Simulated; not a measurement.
# Electron–phonon scattering in Ag-Au-Ag stack of (111) layers, part 2 of 4

Aim: how strongly do electrons couple to phonons in Ag-Au-Ag stack of (111) layers, and what resistivity does that give?

DFT PBE, scalar-relativistic, plane waves, PAW; PAW set soft_1.

So far: Set-up; Relaxing cell and atoms.

**3. Relaxing tightly for phonons**

Residual forces and stress shift phonon frequencies, so the cell is relaxed again, with tight thresholds and the mesh and smearing of this input.

Input file input.yaml:

```yaml
crystal:
  lattice:
    - [2.8506410579, 0.0, 0.0]
    - [-1.4253205289, 2.4687275732, 0.0]
    - [0.0, 0.0, 33.22235726]
  atoms:
    - { symbol: Ag, position: [0.0, 0.0, 0.160157571] }
    - { symbol: Au, position: [0.3333333333, 0.6666666667, 0.2364549252] }
    - { symbol: Ag, position: [0.6666666667, 0.3333333333, 0.3127522794] }
  periodic: [true, true, false]
kpoints:
  mp_grid: { grid: [12, 12, 1] }
hamiltonian:
  xc: pbe
  pseudopotentials: { kind: paw, paw: { folder: soft_1 } }
scf:
  occupations: { method: methfessel_paxton, width: 0.2 }
output:
  forces: true
  stress: true
  eigenvalues: true
  write_density: true
  write_potential: true
  elf: true
  volumetric_format: npy
relax:
  adjacent_minimum: "off"
  f_tol: 0.001
  max_steps: 60
  cell: { stress_2d_tol: 0.002 }
```

On the command line:

```console
$ dft run input.yaml --threads 8 --pin off --max-ram 20480MiB --backend cpu --events-out ev --progress --plain --runs-dir out
```

Numbers of over 12 decimals in the logs are rounded to 6 here.

What it wrote:

```text
[the first part of the log is left out]
  E_paw        = -17643.850024  (= ΣΔE_a)
  E_vpaw       = -1399.217400  (= ΣTr[D̂ρ^β])
  E_aug_tail   = 0.002367  (compensation charges beyond the density's cutoff)
  E_ewald      = 114873.778380
  E_smearing   = 0.004275  (= −TS)
  E_closure    = -0.000000  (closes the sum)
  Σ components = -28331.756780   (vs F -28331.756780, Δ=0.00e0)
[...]
--- 2D stress c σ (N/m, compression-positive) ---
        0.000132       0.000000       0.000000
        0.000000       0.000132      -0.000000
        0.000000      -0.000000       0.000000
  P = ½ c Tr σ = 0.0001 N/m
--- Band table (eV; the first three rows and the last of 19) ---
[...]
° read free of the cell's end (the report's vacuum.weakly_bound_levels)
--- Relaxed structure (4 steps of the walk, 4 accepted, 1 SCFs on fresh bases) ---
[...]
cell:  # Å, volume = 233.7349 Å³
    - [2.850239, -2.886347343814292e-11, 0]
    - [-1.425120, 2.468379, 0]
    - [0, 0, 33.22235726]
  atoms:
    - { symbol: Ag, position: [0, 0, 0.160119] }
    - { symbol: Au, position: [0.333333, 0.666667, 0.236455] }
    - { symbol: Ag, position: [0.666667, 0.333333, 0.312791] }
```

Run time: 10 s. Hardware: 8 threads of Arm Neoverse V1, shared host; peak memory 0.81 GiB; 75 s of CPU time.

Little changed from the start: no atom moved by 0.005 Å and no cell edge by 0.1 %.

ELF in the ca plane at fractional y = 0.000, with atoms of Ag within 0.2 Å of it. It is the smooth field of the valence electrons, not physical close to the nuclei.

Ten even steps from '0' (0.00) to '9' (0.75), each cell a mean:
```
00000000011246886322222211122222210000000000
00000000011235664212333321122222210000000000
00000000011222332223444422223332211000000000
00000000001222222223455432234432211000000000
00000000011222222223455432234432211000000000
00000000011224443212344321123322211000000000
00000000011245775322233221122222210000000000
00000000011246996422222211122222210000000000
```
Columns run along c (16.0 Å, from fractional 0.00 to 0.48 of the cell), rows up along a (2.9 Å). Atoms in or near the plane, at fractional coordinates: Ag at (0.16, 0.00).

Electrostatic potential energy in the ca plane at fractional y = 0.000, with atoms of Ag within 0.2 Å of it. With pseudopotentials it is smooth inside the atoms' cores, unlike the true potential.

Ten even steps from '0' (-30 eV) to '9' (0 eV), each cell a mean:
```
99999999999830220489888899998899999999999999
99999999999861001688777889987789999999999999
99999999999986446888633688863468999999999999
99999999999998888987400478851148999999999999
99999999999998778887511578852258999999999999
99999999999974114788755789876678999999999999
99999999999840000588888899988889999999999999
99999999999820550389988999998899999999999999
```
Columns run along c (16.0 Å, from fractional 0.00 to 0.48 of the cell; values clipped at the 3rd and 97th percentile), rows up along a (2.9 Å). Atoms in or near the plane, at fractional coordinates: Ag at (0.16, 0.00).

Valence density in the ca plane at fractional y = 0.000, with atoms of Ag within 0.2 Å of it. It is the smooth field of the valence electrons, not physical close to the nuclei.

Ten steps, logarithmic in the rise over the least value, from '0' (0 e/Å³) to '9' (18 e/Å³), each cell a mean:
```
00000000000147997311111110011110000000000000
00000000000125675211222211112211000000000000
00000000000012332111344311123321000000000000
00000000000001111112344321134431000000000000
00000000000011221112344321134431000000000000
00000000000023553211233211122221000000000000
00000000000136886311122110111110000000000000
00000000000148997411111110011110000000000000
```
Columns run along c (16.0 Å, from fractional 0.00 to 0.48 of the cell), rows up along a (2.9 Å). Atoms in or near the plane, at fractional coordinates: Ag at (0.16, 0.00).

**4. Phonons: q 2×2×1, k 6×6×1**

Couplings are defined for a stable lattice alone, so phonons come first.

Input file input.yaml:

```yaml
crystal:
  lattice:
    - [2.8502390027, 0.0, 0.0]
    - [-1.4251195013, 2.4683793832, 0.0]
    - [0.0, 0.0, 33.22235726]
  atoms:
    - { symbol: Ag, position: [0.0, 0.0, 0.1601186725] }
    - { symbol: Au, position: [0.3333333333, 0.6666666667, 0.2364549252] }
    - { symbol: Ag, position: [0.6666666667, 0.3333333333, 0.3127911779] }
  periodic: [true, true, false]
kpoints:
  mp_grid: { grid: [6, 6, 1] }
hamiltonian:
  xc: pbe
  pseudopotentials: { kind: paw, paw: { folder: soft_1 } }
scf:
  occupations: { method: methfessel_paxton, width: 0.2 }
output:
  eigenvalues: true
phonons:
  method: dfpt
  qmesh: [2, 2, 1]
  temperatures: { t_max: 1000, t_step: 50 }
  qpath:
    path:
      - [0.0, 0.0, 0.0]
      - [0.5, 0.0, 0.0]
      - [0.33333333, 0.33333333, 0.0]
      - [0.0, 0.0, 0.0]
    npoints: 10
```

What it wrote:

```text
Warning: crystal.symmetry: narrowed to the stabiliser of the run's FFT grids — unitary ops 12 → 6. A phonons.method: dfpt run fills in the rows of the dynamical matrix that it does not solve by its symmetry operations, which is exact only for operations that map its FFT grids onto themselves: filled in by any other, the frequencies could depend on the order in which like atoms are typed, or, by more than the grids' own error, on where the crystal sits among the grids' points. Excluded: 6 operations. The run can therefore solve more perturbations, solve them on more k-points, or both, and cost more. [rest of the remark cut]
[...]
Crystal: 3 atoms, lattice volume = 233.735 Å³
Basis set: ecut = 420 eV, 4587 PW (Γ), exchange–correlation on 40×40×450 points (8 copies of the dense FFT grid, shifted against one another)
Bands: 35, of which v1, the nominal top of the filled ones, is band 29 counted from 1 (28 counted from 0)
Symmetry: 12 space group operations
k-points: 7 of 36 (irreducible under 6 space group operations, time reversal used)
[...]
SCF iter   1: F=—  HF=-28332.316052 eV  |F-HF|=—  |Δ(HF+E_count)|=         —  Δρ=3.12e-2  dr2=2.87e0  ethr=3.10e-3  ⟨swp⟩=14.0  Hψ=1687  notcnv=0
[...]
SCF iter  15: F=-28331.666448 eV  HF=-28331.666448 eV  |F-HF|=3.20e-10  |Δ(HF+E_count)|=   2.04e-9  S|Δr|=    0.00e0  Δρ=7.11e-8  dr2=8.97e-12  ethr=1.00e-12  ⟨swp⟩=19.6  Hψ=2122  notcnv=0
SCF 1 converged in 15 iterations: F = -28331.666448 eV  dr2 = 8.97e-12
[...]
phonons: the bands overlap, so this run is a metal and interpolates without the dipole-dipole term. If the crystal is really an insulator or semiconductor, its LO-TO splitting is missing
NSCF: frozen V_eff on 7 k-points
[...]
DFPT response loops at q = (0, 0, 0) (fractional): preconditioner auto → none (partly filled bands, converged f_vac=0.732); β = 0.50; Broyden in place of MSR1
[...]
SCF converged after 15 iterations
Stability not checked: this state was not tested for a lower state beside it, because cold or Methfessel-Paxton smearing, or corrected tetrahedra, fill the levels in a way that the test cannot read (fill_not_monotonic; see scf.lower_state_search)
Free energy (F): -28331.666448 eV
[...]
Internal energy: -28331.639710 eV  (E = F + TS)
E sigma→0 (E₀):  -28331.659764 eV
Entropy (-TS):   -0.026739 eV (-8.913 meV/atom)
Fermi energy:    -4.533909 eV
[...]
--- Band table (eV; the first three rows and the last of 7) ---
  k-point 0: bands = [... 25 lower, -7.9717, -7.9717, -7.2737, -7.2737, -6.4055, -4.6471, -0.7154 (-0.7177°), -0.1946 (-0.2238°), ... 2 higher]
  k-point 1: bands = [... 25 lower, -8.1772, -7.9743, -7.3080, -7.2423, -5.6694, -3.1893, -0.1519 (-0.1533°), 0.5112 (0.4794°), ... 2 higher]
  k-point 2: bands = [... 25 lower, -7.7032, -7.3914, -7.1492, -5.9721, -3.9684, -0.4715, 1.5808 (1.5804°), 2.4187 (2.4108°), ... 2 higher]
  k-point 6: bands = [... 25 lower, -7.7794, -7.3368, -1.7716, -0.3788, -0.3788, 0.1239, 1.1580, 1.1580, ... 2 higher]
  ° read free of the cell's end (the report's vacuum.weakly_bound_levels)
--- Phonons (Γ-DFPT): 6 representative perturbations + reference (Σ response iterations 26) ---
  ASR residual: 7.588e-5 → 0.000e0 eV/Å²; symmetrization residual: 6.538e-6 eV/Å²
  The last average, over the group as it would stand without the narrowing to the FFT grids, took up to 9.434e-6 eV/Å² of the zone centre's force constants
  ASR residual per site (eV/Å²): 4.29e-5 7.59e-5 4.55e-5
  Γ frequencies (cm⁻¹): 0.00 0.00 0.00 20.45 22.12 22.12 38.19 38.19 97.91
--- Phonons (arbitrary-q DFPT): 2 irreducible q on the 2×2×1 mesh ---
  q = [0.0000, 0.0000, 0.0000] (star 1, of the zone-centre solve; hermiticity 3.60e-6, symmetrization 7.53e-11, taken by the last average 2.60e-6): 0.00 0.00 0.00 20.45 22.12 22.12 38.19 38.19 97.91
  q = [0.0000, -0.5000, 0.0000] (star 3, 9 solved perturbations on 13 of 36 k-point pairs; hermiticity 7.98e-6, symmetrization 4.14e-6, taken by the last average 7.27e-7): 41.97 48.05 50.34 65.22 91.69 92.20 146.98 160.67 164.89
  sum rule: each row above includes the acoustic sum rule's correction from the zone centre's row sums; it moved no ω² by more than (0.34 cm⁻¹)²
  mesh force constants: q→R imaginary residual 8.11e-18; ASR residual 7.588e-5 → 0.000e0 eV/Å²; symmetrization residual 4.441e-15 eV/Å²
  interpolated dispersion: 31 rows × 9 modes
  density of states and harmonic sums: on the 26×26×1 q-mesh, interpolated from the force constants of a 2×2×1 supercell (no non-analytic term)
  largest difference from the sums on the solved wave vectors: F 1.10e-1 eV, S 1.67e-4 and C_V 5.74e-5 eV/K
  zero-point energy: 0.047111 eV/cell   skipped modes (ω ≤ 0): 10, of them read as no rigid motion or as one in doubt: 7 (7.988e-2 modes/cell left out, lowest -8.17 cm⁻¹)   left out of the sums: 9.37e-3 of the cell's modes: C_V's classical limit lies that fraction below 3 k_B per atom; for a crystal, a wire or a layer, F and S can be off by more, and a phonons.interpolated_qmesh denser along its periods is the remedy for the sampling
```

The job ended after 32 s (8 threads; peak memory 1.2 GiB).

In the SCF lines HF is the Harris–Foulkes energy and dr2 the Hartree energy of the density residual, in eV; the loop may stop once dr2 is under the threshold and the program's other checks hold. Hψ counts applications of the Hamiltonian.

This step gave:

```
zero point energy                                                              : 0.04711 eV/cell
share of imaginary modes in the plain interpolation between solved wavevectors : 0.0076
highest frequency, solved or plainly interpolated                              : 164.9 cm⁻¹
```

Solved on the 2×2×1 mesh alone; all other wavevectors are interpolated. The phonon branches at the labelled points (cm⁻¹):

| point | branch 1 | branch 2 | branch 3 | branch 4 | branch 5 | branch 6 | branch 7 | branch 8 | branch 9 |
| --- | --- | --- | --- | --- | --- | --- | --- | --- | --- |
| Γ | 0 | 0 | 0 | 20 | 22 | 22 | 38 | 38 | 98 |
| halfway | 18 | 38 | 40 | 67 | 68 | 84 | 107 | 115 | 119 |
| M | 42 | 48 | 50 | 65 | 92 | 92 | 147 | 161 | 165 |
| halfway | 43 | 48 | 61 | 80 | 110 | 112 | 139 | 155 | 159 |
| K | 50 | 51 | 51 | 117 | 117 | 138 | 140 | 140 | 142 |
| halfway | 20 | 41 | 55 | 78 | 81 | 84 | 113 | 124 | 126 |
| Γ | 0 | 0 | 0 | 20 | 22 | 22 | 38 | 38 | 98 |

The phonon branches as a text plot (rows in cm⁻¹):

```
    161 |                 **********
    154 |               **        ****
    147 |             **  ********   ****  *******
    140 |               **        **    ***       **
    132 |           ****            *****  *******
    125 |                            ****  **     ****
    118 |         ****              *    **  **
    111 |                          *    *      ***  *****
    104 |       ****            ***   **   **  ***    ***
     96 |*********            ****   *       **   **  ***********
     89 |       **      *******     *                 *****
     82 |     **********           *           ***  **   **
     75 |     **    ****          *               ****
     68 |     **  **    **********             *****  ***  **
     60 |   **  **             *******       **            **
     53 |   ****          *****       *********     **   ****
     46 | ******    *************************  *****  ***  *****
     39 |*****  ******    ********           **     **   ********
     32 | **  ****    ****                     ***    *****  ***
     24 |*******    **                            **       ******
     17 |*****    **                                *****    ****
     10 | **    **                                       **  ***
      3 |*    **                                                *
     -4 | ****                                             *****
         Γ                   M           K                      Γ
```

Among the solved wavevectors the lowest mode, translations apart, is 20.4 cm⁻¹, so these are real on this k mesh.

(Part 2 of 4 ends here.)

[Logs are printed without paths, hosts, clocks, repeated set-up lines and the standing remarks that a program may print on its own settings, such as how far it seeks lower states.]

[Hosts, paths, dates, database ids (printed as entryN), source tags and the programs' standing remarks are cut or masked in the printed files.]
